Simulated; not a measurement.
# CO on Ir(100): change of the work function

Wanted: Δφ(θ) for CO/Ir(100), starting from the hollow site.

Main program and level: unnamed code; plane-wave DFT, PBE, built-in PAW.

This is a report of a sequence of runs, with most program output left out.

## 1. Starting point

The cell holds 4 atoms: 4 Ir. Cell: a = 2.715 Å, b = 2.715 Å, c = 23.760 Å, α = 90.0°, β = 90.0°, γ = 90.0°. Vacuum lies along c.

As a file:

```cif
data_structure
_symmetry_space_group_name_H-M 'P 1'
_symmetry_Int_Tables_number 1
_cell_length_a 2.7153
_cell_length_b 2.7153
_cell_length_c 23.7600
_cell_angle_alpha 90.000
_cell_angle_beta 90.000
_cell_angle_gamma 90.000
_cell_volume 175.18
loop_
_atom_site_label
_atom_site_type_symbol
_atom_site_fract_x
_atom_site_fract_y
_atom_site_fract_z
_atom_site_occupancy
Ir1 Ir 0.50000 0.50000 0.37879 1
Ir2 Ir 0.00000 0.00000 0.45960 1
Ir3 Ir 0.50000 0.50000 0.54040 1
Ir4 Ir 0.00000 0.00000 0.62121 1
```

## 2. The clean slab

The bare slab comes first, as the zero from which every change is counted. The two lowest layers are held at bulk places and the upper ones relax. The dipole correction removes the false field that a one-sided slab makes across the periodic vacuum, so each face gets a flat vacuum level of its own.

Contents of input.yaml:

```yaml
crystal:
  lattice:
    - [2.7152900398, 0.0, 0.0]
    - [0.0, 2.7152900398, 0.0]
    - [0.0, 0.0, 23.76]
  atoms:
    - { symbol: Ir, position: [0.5, 0.5, 0.3787878788] }
    - { symbol: Ir, position: [0.0, 0.0, 0.4595959596] }
    - { symbol: Ir, position: [0.5, 0.5, 0.5404040404] }
    - { symbol: Ir, position: [0.0, 0.0, 0.6212121212] }
kpoints:
  mp_grid: { grid: [11, 11, 1] }
hamiltonian:
  xc: pbe
scf:
  occupations: { method: fermi_dirac, width: 0.1 }
  convergence: { dr2_threshold: 1.0e-08 }
efield:
  axis: 3
  dipole_correction: true
  ramp_position: 0.97
  ramp_width: 0.06
relax:
  f_tol: 0.02
  max_steps: 60
  constraints: [{ sites: [0, 1] }]
output:
  write_potential: true
  write_density: true
  volumetric_format: npy
```

Launch:

```console
$ dft run input.yaml --threads 4 --pin off --max-ram 12288MiB --backend cpu --events-out ev --progress --plain --runs-dir out
```

The job ended after 21 s (4 threads of Arm Neoverse V1, shared host; peak memory 0.49 GiB; 82 s of CPU time).

Relaxation path:

| step | energy less that of the first step (eV) | largest force component (eV/Å) |
| --- | --- | --- |
| 1 | 0.0000 | 0.8575 |
| 2 | -0.0087 | 0.6937 |
| 3 | -0.0251 | 0.0340 |
| 4 | -0.0250 | 0.0285 |
| 5 | -0.0252 | 0.0003 |

Relaxation step 4 was tried and not accepted.

The run keeps the 8 symmetry operations that it works with, so distortions that break them were not tested.

The atoms that moved most (Å):

```csv
atom,dx,dy,dz,length
Ir3,0.000,0.000,0.048,0.048
Ir4,0.000,0.000,-0.017,0.017
```

The relaxed structure:

```cif
data_structure
_symmetry_space_group_name_H-M 'P 1'
_symmetry_Int_Tables_number 1
_cell_length_a 2.7153
_cell_length_b 2.7153
_cell_length_c 23.7600
_cell_angle_alpha 90.000
_cell_angle_beta 90.000
_cell_angle_gamma 90.000
_cell_volume 175.18
loop_
_atom_site_label
_atom_site_type_symbol
_atom_site_fract_x
_atom_site_fract_y
_atom_site_fract_z
_atom_site_occupancy
Ir1 Ir 0.50000 0.50000 0.37879 1
Ir2 Ir 0.00000 0.00000 0.45960 1
Ir3 Ir 0.50000 0.50000 0.54241 1
Ir4 Ir 0.00000 0.00000 0.62052 1
```

This step gave:

```yaml
energy_at_zero_smearing: -47738.4925 eV
work_function_upper_face: 5.562 eV
dipole_along_the_normal: 4.34e-4 e·Å
```

Running mean over 1.92 Å of the planar mean; the ramp of the sawtooth is left out. Electron's electrostatic potential energy less the Fermi level against z:

z (Å), electron's electrostatic potential energy less the Fermi level (eV) and a bar from the least value:
```
        3        5.6 ##############################
        4        5.6 ##############################
        5        5.6 ##############################
        6        5.5 ##############################
        7        4.7 #############################
        8       -3.5 ################
        9      -12.3 ##
       10      -13.2 #
       11      -13.3 #
       12      -13.0 #
       13      -13.7 
       14      -13.9 
       15      -11.5 ####
       16       -0.3 #####################
       17        5.1 #############################
       18        5.5 ##############################
       19        5.6 ##############################
       20        5.6 ##############################
```

The relaxation took 5 steps and lowered the energy by 0.025 eV; the largest force on the free atoms ends at 3.1e-4 eV/Å.

The work function of the upper face is 5.56 eV.

## 3. Adsorbate added, k-mesh 4×4×1, coverage 0.111 ML

System of this step: CO/Ir(100). The cell holds 38 atoms: 36 Ir, 1 C and 1 O. Its edges and angles: a = 8.146 Å, b = 8.146 Å, c = 25.915 Å, α = 90.0°, β = 90.0°, γ = 90.0°. Vacuum lies along c.

The clean slab as it ended is repeated in the plane and the adsorbate is set on one face; the cell's size fixes the coverage, and the k-mesh shrinks with it to keep the sampling density about even. Adsorbate and upper layers relax, since the dipole depends on the height.

Contents of input.yaml:

```yaml
crystal:
  lattice:
    - [8.1458701194, 0.0, 0.0]
    - [0.0, 8.1458701194, 0.0]
    - [0.0, 0.0, 25.9146726501]
  atoms:
    - { symbol: Ir, position: [0.1666666667, 0.1666666667, 0.3472936016] }
    - { symbol: Ir, position: [0.0, 0.0, 0.4213829033] }
    - { symbol: Ir, position: [0.1666666667, 0.1666666667, 0.4973079251] }
    - { symbol: Ir, position: [0.0, 0.0, 0.5689242318] }
    - { symbol: Ir, position: [0.1666666667, 0.5, 0.3472936016] }
    - { symbol: Ir, position: [0.0, 0.3333333333, 0.4213829033] }
    - { symbol: Ir, position: [0.1666666667, 0.5, 0.4973079251] }
    - { symbol: Ir, position: [0.0, 0.3333333333, 0.5689242318] }
[... 26 atom lines left out ...]
    - { symbol: Ir, position: [0.8333333333, 0.8333333333, 0.4973079251] }
    - { symbol: Ir, position: [0.6666666667, 0.6666666667, 0.5689242318] }
    - { symbol: C, position: [0.1666666667, 0.1666666667, 0.6079441119] }
    - { symbol: O, position: [0.1666666667, 0.1666666667, 0.6527063984] }
kpoints:
  mp_grid: { grid: [4, 4, 1] }
hamiltonian:
  xc: pbe
scf:
  occupations: { method: fermi_dirac, width: 0.1 }
  convergence: { dr2_threshold: 1.0e-08 }
efield:
  axis: 3
  dipole_correction: true
  ramp_position: 0.97
  ramp_width: 0.06
relax:
  f_tol: 0.02
  max_steps: 60
  constraints:
    - { sites: [0, 1, 4, 5, 8, 9, 12, 13, 16, 17, 20, 21, 24, 25, 28, 29, 32, 33] }
output:
  bader: true
  write_potential: true
  write_density: true
  volumetric_format: npy
```

Run time: 19 min. Hardware: 4 threads; peak memory 9.2 GiB.

This run has no spin polarisation, although Ir can carry a moment.

Step by step:

```csv
step,energy less that of the first step (eV),largest force component (eV/Å)
1,0.0000,5.5224
2,-0.3876,0.7227
3,-0.4431,0.4632
4,-0.4508,0.2985
5,-0.4515,0.0219
6,-0.4516,0.0048
```

The run keeps the 8 symmetry operations that it works with, so distortions that break them were not tested.

The atoms that moved most (Å):

| atom | dx | dy | dz | length |
| --- | --- | --- | --- | --- |
| O38 | 0.000 | 0.000 | 0.300 | 0.300 |
| C37 | 0.000 | 0.000 | 0.257 | 0.257 |
| Ir3 | 0.000 | 0.000 | -0.041 | 0.041 |
| Ir4 | 0.009 | 0.009 | 0.029 | 0.031 |
| Ir8 | 0.009 | -0.009 | 0.029 | 0.031 |
| Ir16 | -0.009 | 0.009 | 0.029 | 0.031 |
| Ir20 | -0.009 | -0.009 | 0.029 | 0.031 |
| Ir15 | 0.004 | 0.000 | -0.006 | 0.007 |

Final coordinates:

```
Ir C O
1.0
     8.14587    0.00000    0.00000
     0.00000    8.14587    0.00000
     0.00000    0.00000   25.91467
Ir C O
36 1 1
Cartesian
  1.3576 1.3576 9.0000
  0.0000 0.0000 10.9200
  1.3576 1.3576 12.8461
  0.0086 0.0086 14.7720
  1.3576 4.0729 9.0000
  0.0000 2.7153 10.9200
  1.3576 4.0768 12.8813
  0.0086 2.7067 14.7720
  1.3576 6.7882 9.0000
  0.0000 5.4306 10.9200
  1.3576 6.7843 12.8813
  0.0020 5.4306 14.7370
  4.0729 1.3576 9.0000
  2.7153 0.0000 10.9200
  4.0768 1.3576 12.8813
  2.7067 0.0086 14.7720
  4.0729 4.0729 9.0000
  2.7153 2.7153 10.9200
  4.0740 4.0740 12.8885
  2.7067 2.7067 14.7720
  4.0729 6.7882 9.0000
  2.7153 5.4306 10.9200
  4.0740 6.7872 12.8885
  2.7132 5.4306 14.7370
  6.7882 1.3576 9.0000
  5.4306 0.0000 10.9200
  6.7843 1.3576 12.8813
  5.4306 0.0020 14.7370
  6.7882 4.0729 9.0000
  5.4306 2.7153 10.9200
  6.7872 4.0740 12.8885
  5.4306 2.7132 14.7370
  6.7882 6.7882 9.0000
  5.4306 5.4306 10.9200
  6.7872 6.7872 12.8885
  5.4306 5.4306 14.7391
  1.3576 1.3576 16.0118
  1.3576 1.3576 17.2149
```

Numbers from this step:

- energy at zero smearing: -430464.8335 eV
- work function, upper face: 6.004 eV
- work function, lower face: 5.561 eV
- dipole along the normal: -0.1625 e·Å
- step between the vacuum levels: 0.4432 eV

Running mean over 1.92 Å of the planar mean; the ramp of the sawtooth is left out. The electron's electrostatic potential energy less the Fermi level by z:

| z (Å) | electron's electrostatic potential energy less the Fermi level (eV) |
| --- | --- |
| 3.5 | 5.56 |
| 4.0 | 5.56 |
| 4.5 | 5.56 |
| 5.0 | 5.56 |
| 5.5 | 5.55 |
| 6.0 | 5.51 |
| 6.5 | 5.35 |
| 7.0 | 4.73 |
| 7.5 | 2.24 |
| 8.0 | -3.50 |
| 8.5 | -9.52 |
| 9.0 | -12.3 |
| 9.5 | -13.0 |
| 10.0 | -13.2 |
| 10.5 | -13.3 |
| 11.0 | -13.3 |
| 11.5 | -13.1 |
| 12.0 | -13.0 |
| 12.5 | -13.3 |
| 13.0 | -13.6 |
| 13.5 | -13.8 |
| 14.0 | -13.8 |
| 14.5 | -13.2 |
| 15.0 | -11.8 |
| 15.5 | -7.49 |
| 16.0 | -1.22 |
| 16.5 | 2.89 |
| 17.0 | 4.45 |
| 17.5 | 5.15 |
| 18.0 | 5.54 |
| 18.5 | 5.87 |
| 19.0 | 5.99 |
| 19.5 | 6.00 |
| 20.0 | 6.00 |
| 20.5 | 6.00 |
| 21.0 | 6.00 |
| 21.5 | 6.00 |
| 22.0 | 6.00 |
| 22.5 | 6.00 |

The relaxation took 6 steps and lowered the energy by 0.45 eV; the largest force on the free atoms ends at 0.0048 eV/Å.

The covered face has 6.00 eV, +0.44 eV against the clean one; the bare back face has moved by -0.01 eV, a measure of how thin the slab is.

## 4. The covered slab, k-mesh 6×6×1, coverage 0.25 ML

System of this step: CO/Ir(100). The cell holds 18 atoms: 16 Ir, 1 C and 1 O. Its edges and angles: a = 5.431 Å, b = 5.431 Å, c = 25.915 Å, α = 90.0°, β = 90.0°, γ = 90.0°. Vacuum lies along c.

Another coverage, to see how the dipoles act on each other as their distance changes.

Contents of input.yaml:

```yaml
crystal:
  lattice:
    - [5.4305800796, 0.0, 0.0]
    - [0.0, 5.4305800796, 0.0]
    - [0.0, 0.0, 25.9146726501]
  atoms:
    - { symbol: Ir, position: [0.25, 0.25, 0.3472936016] }
    - { symbol: Ir, position: [0.0, 0.0, 0.4213829033] }
    - { symbol: Ir, position: [0.25, 0.25, 0.4973079251] }
    - { symbol: Ir, position: [0.0, 0.0, 0.5689242318] }
    - { symbol: Ir, position: [0.25, 0.75, 0.3472936016] }
    - { symbol: Ir, position: [0.0, 0.5, 0.4213829033] }
    - { symbol: Ir, position: [0.25, 0.75, 0.4973079251] }
    - { symbol: Ir, position: [0.0, 0.5, 0.5689242318] }
    - { symbol: Ir, position: [0.75, 0.25, 0.3472936016] }
    - { symbol: Ir, position: [0.5, 0.0, 0.4213829033] }
    - { symbol: Ir, position: [0.75, 0.25, 0.4973079251] }
    - { symbol: Ir, position: [0.5, 0.0, 0.5689242318] }
    - { symbol: Ir, position: [0.75, 0.75, 0.3472936016] }
    - { symbol: Ir, position: [0.5, 0.5, 0.4213829033] }
    - { symbol: Ir, position: [0.75, 0.75, 0.4973079251] }
    - { symbol: Ir, position: [0.5, 0.5, 0.5689242318] }
    - { symbol: C, position: [0.25, 0.25, 0.6079441119] }
    - { symbol: O, position: [0.25, 0.25, 0.6527063984] }
kpoints:
  mp_grid: { grid: [6, 6, 1] }
hamiltonian:
  xc: pbe
scf:
  occupations: { method: fermi_dirac, width: 0.1 }
  convergence: { dr2_threshold: 1.0e-08 }
efield:
  axis: 3
  dipole_correction: true
  ramp_position: 0.97
  ramp_width: 0.06
relax:
  f_tol: 0.02
  max_steps: 60
  constraints: [{ sites: [0, 1, 4, 5, 8, 9, 12, 13] }]
output:
  bader: true
  dos: { projected: true, e_range: [-8, 4] }
  write_potential: true
  write_density: true
  volumetric_format: npy
  elf: true
```

The job ended after 5.1 min (4 threads; peak memory 3.3 GiB).

Step by step:

```csv
step,energy less that of the first step (eV),largest force component (eV/Å)
1,0.0000,5.3986
2,-0.3626,0.7193
3,-0.4236,0.4810
4,-0.4333,0.4347
5,-0.4364,0.0218
6,-0.4364,0.0061
```

Forces are held to the 8 operations that the run works with; a distortion that breaks them can't arise in this run.

The atoms that moved most (Å):

| atom | dx | dy | dz | length |
| --- | --- | --- | --- | --- |
| O18 | 0.000 | 0.000 | 0.303 | 0.303 |
| C17 | 0.000 | 0.000 | 0.263 | 0.263 |
| Ir3 | 0.000 | 0.000 | -0.041 | 0.041 |
| Ir8 | 0.011 | -0.011 | 0.022 | 0.027 |
| Ir16 | -0.011 | -0.011 | 0.022 | 0.027 |
| Ir4 | 0.011 | 0.011 | 0.022 | 0.027 |
| Ir12 | -0.011 | 0.011 | 0.022 | 0.027 |
| Ir11 | 0.000 | 0.000 | -0.009 | 0.009 |

The relaxed structure:

```xyz
18
Lattice="5.4306 0.0000 0.0000 0.0000 5.4306 0.0000 0.0000 0.0000 25.9147" Properties=species:S:1:pos:R:3
Ir    1.3576    1.3576    9.0000
Ir    0.0000    0.0000   10.9200
Ir    1.3576    1.3576   12.8469
Ir    0.0109    0.0109   14.7653
Ir    1.3576    4.0729    9.0000
Ir    0.0000    2.7153   10.9200
Ir    1.3576    4.0729   12.8786
Ir    0.0109    2.7044   14.7653
Ir    4.0729    1.3576    9.0000
Ir    2.7153    0.0000   10.9200
Ir    4.0729    1.3576   12.8786
Ir    2.7044    0.0109   14.7653
Ir    4.0729    4.0729    9.0000
Ir    2.7153    2.7153   10.9200
Ir    4.0729    4.0729   12.8945
Ir    2.7044    2.7044   14.7653
C     1.3576    1.3576   16.0177
O     1.3576    1.3576   17.2177
```

This step gave:

```
energy at zero smearing        : -191772.3202 eV
work function, upper face      : 6.467 eV
work function, lower face      : 5.564 eV
dipole along the normal        : -0.1471 e·Å
step between the vacuum levels : 0.9028 eV
```

The density of states has structure finer than the step of the table below, so its rows give means over 0.25 eV, whole bins alone (the curve runs from -8 to 1.98 eV). Peaks (eV: height): -5.410: 34.4, -4.420: 34.0, -3.370: 48.2, -3.250: 36.9, -3.100: 45.3, -1.980: 61.9, 0.840: 39.9.

Table of density of states by energy, zero at the Fermi level; means over each step:

```csv
energy (eV),density of states (states/eV a cell)
-7.75,3.03
-7.50,7.83
-7.25,9.89
-7.00,11.2
-6.75,19.9
-6.50,19.8
-6.25,19.9
-6.00,15.6
-5.75,19.6
-5.50,21.2
-5.25,16.1
-5.00,10.9
-4.75,18.5
-4.50,20.2
-4.25,18.4
-4.00,18.8
-3.75,15.7
-3.50,25.4
-3.25,27.7
-3.00,22.9
-2.75,18.5
-2.50,12.9
-2.25,18.8
-2.00,33.5
-1.75,18.8
-1.50,20.3
-1.25,21.0
-1.00,21.6
-0.75,23.6
-0.50,20.6
-0.25,22.3
0.00,23.1
0.25,18.7
0.50,17.2
0.75,24.8
1.00,20.3
1.25,12.0
1.50,9.60
1.75,5.66
```

Projected DOS per atom over height of the atomic layer and energy from the Fermi level. Layers: Ir4 Ir4 Ir4 Ir4 C O from below.

Ten even steps from '_' (0.03 states/eV) to '@' (2.19 states/eV), each cell a mean:
```
..........__
::----::____
++##**==____
++======____
%%====**__..
##====**__::
%%====##__..
++====##__..
@@====##__..
**--::**__..
**----**__..
##%%%%##____
====++==____
==++++==__..
====++==..::
--====--..::
--++++==--++
--**==::::--
::****--**@@
..++++::--++
__----....__
__....______
```
Columns: height of the atomic layer (Å) from 9 to 17.2 (not evenly spaced); rows upwards: energy from the Fermi level (eV) from -7.96 to 1.95.

Valence density in the ca plane at fractional y = 0.250, with atoms of Ir and C and O within 0.2 Å of it. It is the smooth field of the valence electrons, not physical close to the nuclei.

Values in e/Å³, 8 rows by 16 columns, each cell a mean:
```
1.5 0.5 0.3 0.5 1.5 0.4 0.3 0.1 0.0 0.0 0.0 0.0 0.0 0.0 0.0 0.0
7.3 1.5 0.2 1.8 7.2 1.0 0.2 0.1 0.0 0.0 0.0 0.0 0.0 0.0 0.0 0.0
5.7 1.2 0.2 1.3 5.6 0.8 0.2 0.1 0.0 0.0 0.0 0.0 0.0 0.0 0.0 0.0
0.7 0.4 0.4 0.4 0.7 0.4 0.4 0.1 0.0 0.0 0.0 0.0 0.0 0.0 0.0 0.0
1.5 0.5 0.3 0.5 1.4 0.4 0.4 0.5 0.5 0.2 0.0 0.0 0.0 0.0 0.0 0.0
7.3 1.5 0.2 2.0 7.2 0.9 0.4 1.5 4.2 1.4 0.0 0.0 0.0 0.0 0.0 0.0
5.7 1.2 0.2 1.5 5.6 0.7 0.4 1.2 2.9 1.0 0.0 0.0 0.0 0.0 0.0 0.0
0.7 0.4 0.4 0.4 0.7 0.4 0.4 0.3 0.2 0.1 0.0 0.0 0.0 0.0 0.0 0.0
```
Columns run along c (16.0 Å, from fractional 0.33 to 0.95 of the cell), rows up along a (5.4 Å). Atoms in or near the plane, at fractional coordinates: Ir at (0.35, 0.25), Ir at (0.50, 0.25), Ir at (0.35, 0.75), Ir at (0.50, 0.75), C at (0.62, 0.25), O at (0.66, 0.25).

ELF in the ca plane at fractional y = 0.250, with atoms of Ir and C and O within 0.2 Å of it. It is the smooth field of the valence electrons, not physical close to the nuclei.

Ten even steps from '0' (0.00) to '9' (0.87), each cell a mean:
```
33223333333333333443210000000000000000000000
66533323333664333333210000000000000000000000
76753212236767422222110000000000000000000000
64763211247657522221100000000000000000000000
77743222335776332222210000000000000000000000
44333333333443333333210000000000000000000000
43333333333333333443210012100000000000000000
33223333333333333335532466420000000000000000
66533323334664332247866899741000000000000000
76753212247667421268459789951000000000000000
64763211247557521267239569952000000000000000
77743222335776322258768899851000000000000000
44333333333443333346754688631000000000000000
43333333333333333344321234310000000000000000
```
Columns run along c (16.0 Å, from fractional 0.33 to 0.95 of the cell), rows up along a (5.4 Å). Atoms in or near the plane, at fractional coordinates: Ir at (0.35, 0.25), Ir at (0.50, 0.25), Ir at (0.35, 0.75), Ir at (0.50, 0.75), C at (0.62, 0.25), O at (0.66, 0.25).

Electrostatic potential energy in the ca plane at fractional y = 0.250, with atoms of Ir and C and O within 0.2 Å of it. With pseudopotentials it is smooth inside the atoms' cores, unlike the true potential.

Ten even steps from '0' (-64 eV) to '9' (10 eV), each cell a mean:
```
99987889988998878899889999999999999999999999
99753368999986424789999999999999999999999999
98510037999984000489999999999999999999999999
98500027999973000389999999999999999999999999
98620148999985102589999999999999999999999999
99875678999988656889999999999999999999999999
99998899988999888998889999999999999999999999
99987889988998878898889999999999999999999999
99753368999986324789998778878999999999999999
98510037999973000589986114325899999999999999
98500027999973000489985002214899999999999999
98620148999985102689997446546999999999999999
99875678999988656889888889999999999999999999
99998899988999888998889999999999999999999999
```
Columns run along c (16.0 Å, from fractional 0.29 to 0.90 of the cell; values clipped at the 3rd and 97th percentile), rows up along a (5.4 Å). Atoms in or near the plane, at fractional coordinates: Ir at (0.35, 0.25), Ir at (0.50, 0.25), Ir at (0.35, 0.75), Ir at (0.50, 0.75), C at (0.62, 0.25), O at (0.66, 0.25).

The relaxation took 6 steps and lowered the energy by 0.44 eV; the largest force on the free atoms ends at 0.0061 eV/Å.

By hand: a sheet of dipoles makes a step −p/(ε₀A) in the electron's potential. With e/ε₀ = 180.95 V·Å, p = -0.1471 e·Å and A = 29.49 Å², that is −180.95 × (-0.1471) / 29.49 = +0.903 eV, and the two vacuum levels of the run differ by +0.903 eV.

The covered face has 6.47 eV, +0.90 eV against the clean one; the bare back face has moved by -0.01 eV, a measure of how thin the slab is.

[end of part 1 of 2]

[Logs are printed without paths, hosts, clocks, repeated set-up lines and the standing remarks that a program may print on its own settings, such as how far it seeks lower states.]

[Hosts, paths, dates, database ids (printed as entryN), source tags and the programs' standing remarks are cut or masked in the printed files.]

[Maps of the electrostatic potential energy from the program leave out the sawtooth potential of an applied field or a dipole correction, so their vacuum need not be flat; planar profiles and work functions include it.]

[The density of states shown here was stored with 400 of the rows of the run's finer table, so its peaks can read low, often by over a quarter, or be missed, and its means over a window can be off by a tenth or more.]
